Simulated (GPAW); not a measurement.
# Calculated records

```xyz
7
Lattice="3.791 0.000 0.000 -1.896 3.283 0.000 0.000 0.000 23.997" Properties=species:S:1:pos:R:3 subject="Work function of HfSi2As4 monolayer at several levels" method="GPAW, PAW setups; slab in vacuum (and 2 further levels or steps)" program="GPAW 26.7.0" settings_of_one_run="mode pw, cutoff 400 eV, PBE, k mesh (9, 9), fermi-dirac smearing, smearing width 0.05 eV, nbands 200, dipole on, probe 4.8 Å, vac 7 Å" cost="10 runs, 38 min in all on 1 thread of Intel Xeon at 2.80GHz (Skylake/Cascade Lake), shared host (the runs of this entry)" notes="The layer’s cell and atoms come from the relaxation; spin-orbit coupling and temperature are left out." work_function_upper_and_lower_face="5.013 and 5.024 eV" dipole_along_the_normal="5.4e-4 e Å, near the numerical noise"
As    0.000    0.000    7.000
Si    0.000    2.189    8.069
As    0.000    2.189   10.432
Hf    0.000    0.000   11.999
As    0.000    2.189   13.566
Si    0.000    2.189   15.928
As    0.000    0.000   16.997
```

[Logs are printed without paths, hosts, clocks, repeated set-up lines and the standing remarks that a program may print on its own settings, such as how far it seeks lower states.]

[Hosts, paths, dates, database ids (printed as entryN), source tags and the programs' standing remarks are cut or masked in the printed files.]
